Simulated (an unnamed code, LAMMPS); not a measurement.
# Relaxing ionic liquid ethylammonium formate on h-BN, from a frame at 300 K (169 atoms), part 3 of 3

Wanted: the relaxed structure of ionic liquid ethylammonium formate on h-BN, from a frame at 300 K (169 atoms) and its electronic structure.

unnamed code; Kohn-Sham DFT, LDA, PAW (set soft_2), plane waves.

The cell: 32 B, 39 N, 21 C, 63 H and 14 O. The network of contacts between molecules at the start is that of the classical potential that made the cell. The functional has no dispersion term. Sampling is at Γ alone, for a cell whose shortest periodic width is 9 Å.

So far, density (g/cm³): step 5 (local order after relaxation) 1.48.

## 6. Single point at the relaxed geometry

One more single point at the end of the walk gives the fuller output and checks the residual forces.

The input, input.yaml:

```yaml
crystal:
  lattice:
    - [10.0, 0.0, 0.0]
    - [0.0, 8.66025, 0.0]
    - [0.0, 0.0, 18.56523]
  atoms:
    - { symbol: B, position: [0.00491, 0.02528, 0.00375] }
    - { symbol: "N", position: [0.13001, 0.10829, 0.00398] }
    - { symbol: B, position: [0.13002, 0.2753, 0.00388] }
    - { symbol: "N", position: [0.00498, 0.35819, 0.00403] }
    - { symbol: B, position: [0.0049, 0.52526, 0.0042] }
    - { symbol: "N", position: [0.12997, 0.60813, 0.00478] }
    - { symbol: B, position: [0.12998, 0.77531, 0.00468] }
    - { symbol: "N", position: [0.0051, 0.85823, 0.00392] }
    - { symbol: B, position: [0.25505, 0.02532, 0.00436] }
    - { symbol: "N", position: [0.37997, 0.10825, 0.00346] }
    - { symbol: B, position: [0.38001, 0.27524, 0.00314] }
    - { symbol: "N", position: [0.25502, 0.35824, 0.00349] }
    - { symbol: B, position: [0.25508, 0.5253, 0.00396] }
    - { symbol: "N", position: [0.37999, 0.6082, 0.00343] }
    - { symbol: B, position: [0.38025, 0.77538, 0.00429] }
    - { symbol: "N", position: [0.25498, 0.85825, 0.00461] }
    - { symbol: B, position: [0.50513, 0.02491, 0.00346] }
    - { symbol: "N", position: [0.62998, 0.10813, 0.003] }
    - { symbol: B, position: [0.62998, 0.2749, 0.00269] }
    - { symbol: "N", position: [0.50505, 0.3582, 0.00232] }
    - { symbol: B, position: [0.50508, 0.52541, 0.00238] }
    - { symbol: "N", position: [0.63001, 0.60831, 0.00173] }
    - { symbol: B, position: [0.63007, 0.7758, 0.00212] }
    - { symbol: "N", position: [0.50483, 0.85822, 0.00452] }
    - { symbol: B, position: [0.75491, 0.02482, 0.00303] }
    - { symbol: "N", position: [0.87999, 0.10818, 0.00313] }
    - { symbol: B, position: [0.87998, 0.27506, 0.00335] }
    - { symbol: "N", position: [0.75498, 0.35819, 0.0027] }
    - { symbol: B, position: [0.75494, 0.52545, 0.00273] }
    - { symbol: "N", position: [0.88001, 0.60818, 0.00346] }
    - { symbol: B, position: [0.87975, 0.77545, 0.00382] }
    - { symbol: "N", position: [0.75521, 0.85816, 0.00433] }
    [... 131 atom lines left out ...]
    - { symbol: O, position: [0.01146, 0.39713, 0.45224] }
    - { symbol: H, position: [0.12374, 0.25045, 0.39228] }
    - { symbol: O, position: [0.67526, 0.62997, 0.64296] }
    - { symbol: C, position: [0.55473, 0.65611, 0.62941] }
    - { symbol: O, position: [0.50205, 0.64616, 0.56806] }
    - { symbol: H, position: [0.49067, 0.69356, 0.67593] }
kpoints:
  mp_grid: { grid: [1, 1, 1] }
hamiltonian:
  xc: lda
scf:
  occupations: { method: fixed }
output:
  forces: true
  stress: true
  populations: intrinsic
  dos:
    method: { smearing: { sigma: 0.1 } }
    de: 0.1
    projected:
      site_lists:
        B: [B]
        C: [C]
        H: [H]
        "N": ["N"]
        O: [O]
        solid: [0, 1, 2, 3, 4, 5, 6, 7, 8, 9, 10, 11, 12, 13, 14, 15, 16, 17, 18, 19, 20, 21, 22, 23, 24, 25, 26, 27, 28, 29, 30, 31, 32, 33, 34, 35, 36, 37, 38, 39, 40, 41, 42, 43, 44, 45, 46, 47, 48, 49, 50, 51, 52, 53, 54, 55, 56, 57, 58, 59, 60, 61, 62, 63]
  eigenvalues: true
  write_density: true
  write_potential: true
  volumetric_format: npy
  elf: true
```

On the command line:

```
$ dft run input.yaml --threads 4 --pin off --max-ram 8192MiB --backend cpu --events-out ev --progress --plain --runs-dir out
```

Output:

```text
[...]
Crystal: 169 atoms, lattice volume = 1607.795 Å³
Basis set: ecut = 420 eV, 31431 PW (Γ)
Bands: 430, of which v1, the nominal top of the filled ones, is band 261 counted from 1 (260 counted from 0)
Symmetry: 1 space group operations
[...]
k-points: 1
[...]
SCF iter   1: F=—  HF=-33330.874211 eV  |F-HF|=—  |Δ(HF+E_count)|=         —  Δρ=9.43e-3  dr2=1.67e0  ethr=1.77e-3  ⟨swp⟩=5.0  Hψ=1510  notcnv=0  defer=163
[...]
SCF iter  11: F=-33330.298584 eV  HF=-33330.298584 eV  |F-HF|=3.81e-8  |Δ(HF+E_count)|=   1.13e-7  Δρ=1.78e-6  dr2=6.34e-8  ethr=1.92e-11  ⟨swp⟩=24.0  Hψ=4824  notcnv=0
SCF 1 converged in 11 iterations: F = -33330.298584 eV  dr2 = 6.34e-8
[...]
SCF converged after 11 iterations
Free energy (F): -33330.298584 eV
[...]
Internal energy: -33330.298584 eV  (E = F + TS)
E sigma→0 (E₀):  -33330.298584 eV
Fermi energy:    1.150741 eV
[...]
--- Forces (eV/Å), atoms counted from 1 ---
  atom   1  B      0.00051103     0.00053200    -0.00009384
  atom   2  N      0.00235536    -0.00102235     0.00030678
  atom   3  B     -0.00047234     0.00252372     0.00079020
  atom   4  N     -0.00234781    -0.00029001    -0.00564377
  atom   5  B      0.00229136    -0.00211251     0.00183371
  atom   6  N     -0.00020583     0.00140993    -0.00107020
  atom   7  B      0.00206900     0.00063329     0.00209974
  atom   8  N      0.00009196     0.00246635    -0.00105468
  atom   9  B     -0.00311074    -0.00165195     0.00056276
  atom  10  N      0.00462102    -0.00120662    -0.00226674
  atom  11  B      0.00265544     0.00326472     0.00020492
  atom  12  N      0.00092616     0.00190043    -0.00010701
  atom  13  B     -0.00087396    -0.00221132     0.00116835
  atom  14  N     -0.00127423     0.00367918     0.00089470
[...]
atom 168  O     -0.00128952     0.00543374     0.01540227
  atom 169  H     -0.00410281     0.00309960    -0.00049162
  max |Σ_I F_I| component: 8.88e-5 eV/Å
--- Stress (GPa, compression-positive) ---
       -1.987846       0.097752      -0.021175
        0.097752      -1.927109       0.002574
       -0.021175       0.002574      -0.252810
  P = ⅓ Tr σ = -1.3893 GPa (-13.893 kbar)
--- Band table (eV) ---
[...]
--- intrinsic populations: 169 sites ---
  site symbol       q [e]
     0      B      2.6483
     1      N      5.3586
     2      B      2.6477
[...]
168      H      0.8841
  spilling = -0.000000 (of n_electrons = 522.000000)
```

It took 38 s on 4 threads of Arm Neoverse V1, shared host; peak memory 2.1 GiB.

The run gave:

* free energy: -33330.2986 eV
* free energy per atom: -197.2207 eV/atom
* SCF cycles: 11
* pressure: -1.389 GPa
* r.m.s. force component: 0.00511 eV/Å
* longest force: 0.03489 eV/Å
* Fermi energy: 1.151 eV
* gap (highest filled to lowest empty level): 3.82 eV

Intrinsic-atomic-orbital charges by element and coordination:

```csv
element,coordination,atoms,mean charge (e),spread,least,most
B,all,32,0.355,0.008,0.340,0.370
C,all,21,-0.133,0.368,-0.538,0.363
C,3,7,0.356,0.0059,0.349,0.363
C,4,14,-0.378,0.154,-0.538,-0.212
H,all,63,0.217,0.0736,0.069,0.323
N,all,39,-0.374,0.038,-0.472,-0.352
N,3,32,-0.357,0.0023,-0.361,-0.352
N,4,7,-0.455,0.0126,-0.472,-0.438
O,all,14,-0.544,0.0166,-0.567,-0.505
```

By region:

```csv
region,atoms,mean length of the force (eV/Å),net charge (e)
solid,64,0.005,-0.05
liquid,105,0.008,0.05
```

Density of states as counts of states in windows of 1 eV (from the Fermi level), total and the larger projections:

```csv
from (eV),to (eV),total,solid,N p,B p,C p,O p,H s
-10,-9,24.5,11.8,10.4,0.9,2.0,0.4,3.9
-9,-8,28.0,12.1,10.5,3.1,2.7,3.1,3.6
-8,-7,34.4,10.9,15.2,2.0,4.8,2.8,5.7
-7,-6,40.2,26.7,20.0,5.2,4.5,2.4,2.5
-6,-5,44.3,13.4,12.1,3.5,10.5,10.3,3.6
-5,-4,69.3,41.9,30.4,12.3,10.3,8.7,3.7
-4,-3,56.4,30.4,22.7,9.7,13.6,2.0,7.1
-3,-2,26.7,9.5,7.5,2.7,8.1,1.4,6.6
-2,-1,43.7,25.4,21.6,4.6,0.7,15.2,1.0
-1,0,31.0,8.6,9.2,0.5,0.7,18.2,1.9
0,1,1.6,0.0,0.1,0.0,0.1,1.2,0.3
1,3,0.0,0.0,0.0,0.0,0.0,0.0,0.0
3,4,6.4,5.9,0.7,5.2,0.0,0.0,0.0
4,5,28.8,15.6,1.7,13.5,5.4,3.5,1.1
```

With fixed occupations the program's Fermi level is the highest filled level; weight inside the gap is the broadening of levels at its edges.

Between -22 and -10 eV lie 122 more states.

The levels nearest the highest filled one (over half full), pooled over k-points and spins:

```csv
level less the highest filled one (eV),occupation
-0.490,2
-0.477,2
-0.237,2
-0.199,2
-0.0325,2
0,2
3.82,0
3.83,0
3.98,0
4.04,0
4.05,0
4.27,0
```

Planar average of the electrostatic potential energy along the normal, with the Fermi level as zero, after a running mean with a triangular window 4 Å wide at its base:

```csv
height (Å),potential energy (eV)
0.0,-6.54
0.6,-5.05
1.0,-2.89
1.6,-1.66
2.1,-2.27
2.7,-4.94
3.1,-6.70
3.7,-5.58
4.2,-2.96
4.8,0.70
5.2,2.71
5.8,3.12
6.4,1.89
6.8,0.81
7.4,-0.11
7.9,-0.21
8.5,0.26
8.9,0.78
9.5,1.19
10.0,1.06
10.5,0.55
11.0,0.33
11.6,0.54
12.0,1.16
12.6,2.19
13.2,2.62
13.7,2.37
14.3,1.59
14.7,1.15
15.3,1.28
15.7,1.98
16.3,2.86
16.8,2.23
17.4,-0.57
17.8,-3.25
18.4,-6.25
```

ELF in the cb plane at fractional x = 0.005, with atoms of B and N and H and C and O within 0.2 Å of it. It is the smooth field of the valence electrons, not physical close to the nuclei.

Values in units of 1e-1, 11 rows by 16 columns, each cell a mean:
```
7.4 1.7 5.7 5.4 0.8 0.2 2.3 0.6 0.4 2.9 1.2 0.2 4.8 9.7 1.4 6.2
5.6 1.8 0.7 0.6 0.1 0.9 8.6 3.1 2.9 4.5 3.5 0.5 1.9 5.4 0.9 6.5
4.4 0.8 2.5 2.3 0.3 0.5 5.4 3.4 6.1 6.1 3.8 0.4 0.7 0.4 0.3 3.5
0.8 0.6 2.4 2.5 0.4 1.0 1.3 0.6 6.6 6.2 1.0 0.1 0.7 0.5 0.3 0.6
2.5 1.4 7.4 7.0 0.9 1.9 3.5 0.6 1.6 1.9 0.1 1.9 4.5 1.1 0.2 2.4
4.1 1.7 5.9 6.4 1.4 0.3 2.7 7.0 1.4 0.1 0.2 4.0 7.7 2.6 0.4 3.6
6.7 1.7 2.7 2.4 0.3 0.1 5.6 7.0 2.5 0.6 0.7 1.4 5.6 7.1 3.5 6.5
6.2 1.4 1.3 1.1 0.1 0.1 2.3 5.8 2.3 7.0 1.5 1.4 4.9 8.8 4.6 5.7
1.3 0.6 2.2 2.3 0.4 0.2 0.6 0.9 2.6 7.5 7.1 2.0 4.4 3.2 1.4 1.0
2.1 0.9 5.6 5.1 0.7 0.0 0.1 0.1 2.7 5.4 9.7 1.7 1.0 0.1 0.1 1.7
1.7 1.7 6.1 6.6 1.7 0.0 0.0 0.0 0.8 1.0 2.4 0.2 1.5 5.6 0.5 2.1
```
Columns run along c (18.6 Å), rows up along b (8.7 Å). Atoms in or near the plane, at fractional coordinates: B at (0.00, 0.03), N at (0.00, 0.36), B at (0.00, 0.53), N at (0.00, 0.86), B at (0.18, 0.18), N at (0.18, 0.51), B at (0.18, 0.68), N at (0.18, 0.01), H at (0.65, 0.15), H at (0.40, 0.83), C at (0.80, 0.36), H at (0.86, 0.33), O at (0.55, 0.73), C at (0.61, 0.82) and more.

Electrostatic potential energy in the cb plane at fractional x = 0.005, with atoms of B and N and H and C and O within 0.2 Å of it. With pseudopotentials it is smooth inside the atoms' cores, unlike the true potential.

Ten even steps from '0' (-50 eV) to '9' (8 eV), each cell a mean:
```
36899973379999999999999999999999999978999985
26999998899999999999999998789999999978999995
02899999999999999668999996127999999999999981
15999999999999999558999974006999999999999984
78999987789999999888999512237999999999999998
99999961069999999999999401789999999999999999
99999850058999999999999746999999999999999999
78999984489999999999999999999999999999999998
14899972279999999999999999999999999999999983
02899950059999999999999999999999965899999971
36899973379999999996589999999999942699999985
26999998899999999971159999999999973268999995
02899999999999999982169999999999971035699981
15999999999999999997799999899999984154599984
78999987789999999999999997579999998889999998
99999960069999999999999996248999999999999999
99999850059999999999999998664699999999999999
78999974489999999999999999986799999999999998
14899972279999999999999999999999999999999983
02899950059999999999999999999999999999999971
```
Columns run along c (18.6 Å; values clipped at the 3rd and 97th percentile), rows up along b (8.7 Å). Atoms in or near the plane, at fractional coordinates: B at (0.00, 0.03), N at (0.00, 0.36), B at (0.00, 0.53), N at (0.00, 0.86), B at (0.18, 0.18), N at (0.18, 0.51), B at (0.18, 0.68), N at (0.18, 0.01), H at (0.65, 0.15), H at (0.40, 0.83), C at (0.80, 0.36), H at (0.86, 0.33), O at (0.55, 0.73), C at (0.61, 0.82) and more.

Mean intrinsic-atomic-orbital charges: B +0.36, C -0.13, H +0.22, N -0.37, O -0.54 e. The largest share in the top eV of filled states is O p (60 % of the projected weight), and in the lowest eV of empty states B p (61 % of the projected weight).

A closer look about O160, one of the 14 O atoms: 17 atoms, nearest first, numbered in the order of the input, with positions taken from that point.

```csv
atom,x,y,z,distance (Å),bonds,intrinsic-atomic-orbital charge (e)
O160,0.00,0.00,0.00,0.00,1,-0.54
C159,-1.04,-0.25,-0.63,1.24,3,0.36
H97,0.48,0.79,1.36,1.64,1,0.32
H161,-1.99,0.27,-0.33,2.03,1,0.11
O158,-1.12,-1.06,-1.59,2.22,1,-0.56
H119,0.45,-1.77,-1.37,2.29,1,0.31
N89,0.89,1.20,2.25,2.70,4,-0.47
H115,1.49,-2.13,0.86,2.73,1,0.18
H83,2.23,0.67,-1.56,2.80,1,0.20
H70,-1.25,2.59,0.16,2.88,1,0.20
H90,-0.01,-1.42,2.53,2.90,1,0.19
N111,1.23,-2.47,-1.19,3.00,4,-0.45
H95,1.95,1.02,2.23,3.14,1,0.31
C110,1.18,-2.95,0.20,3.19,4,-0.22
H116,0.14,-3.20,0.47,3.24,1,0.19
H96,0.62,2.23,2.28,3.25,1,0.32
H118,2.19,-2.05,-1.36,3.29,1,0.31
```

The column of bonds counts only the pairs H-N within 1.27 Å, H-C within 1.34 Å, N-B within 1.82 Å, N-C within 1.79 Å, C-C within 1.85 Å, C-O within 1.68 Å; other neighbours, such as metal atoms beside each other in a compound, aren't counted, and periodic images can show an atom twice.

## 7. What came out

```json
{
 "energy change in the relaxation": "-32.42 meV/atom",
 "r.m.s. displacement": "0.629 Å",
 "largest displacement": "1.993 Å",
 "free energy per atom": "-197.2207 eV/atom",
 "pressure": "-1.389 GPa",
 "r.m.s. force component": "0.00511 eV/Å",
 "gap (highest filled to lowest empty level)": "3.82 eV",
 "wall time of the 3 DFT runs": "13 min"
}
```

Relaxation lowers the energy by 32.4 meV/atom and moves atoms by 0.63 Å r.m.s.; the r.m.s. force component goes from 0.72 to 0.0051 eV/Å, the pressure goes from -0.55 to -1.4 GPa, and the gap from 3.26 to 3.82 eV. By the final cutoffs no bond was broken or made. First to last step the energy falls by 5.479 eV; the largest move, 1.99 Å, is that of H157. The H-N bonds change most in mean length: from 1.033 Å (spread 0.024) to 1.063 Å (spread 0.008). With the cutoffs above, all B atoms have 3, 67 % of C atoms have 4, all H atoms have 1 and 82 % of N atoms have 3 bonded neighbours. The highest filled and lowest empty levels differ by 3.82 eV at Γ alone; the mesh holds the band edges only if they fold onto it, so the gap at this level can be narrower or closed, while local or semilocal functionals tend to narrow gaps against experiment.

Caveats: The network of contacts between molecules at the start is that of the classical potential that made the cell; in DFT atoms moved by 0.63 Å r.m.s.

[Logs are printed without paths, hosts, clocks, repeated set-up lines and the standing remarks that a program may print on its own settings, such as how far it seeks lower states.]

[Hosts, paths, dates, database ids (printed as entryN), source tags and the programs' standing remarks are cut or masked in the printed files.]
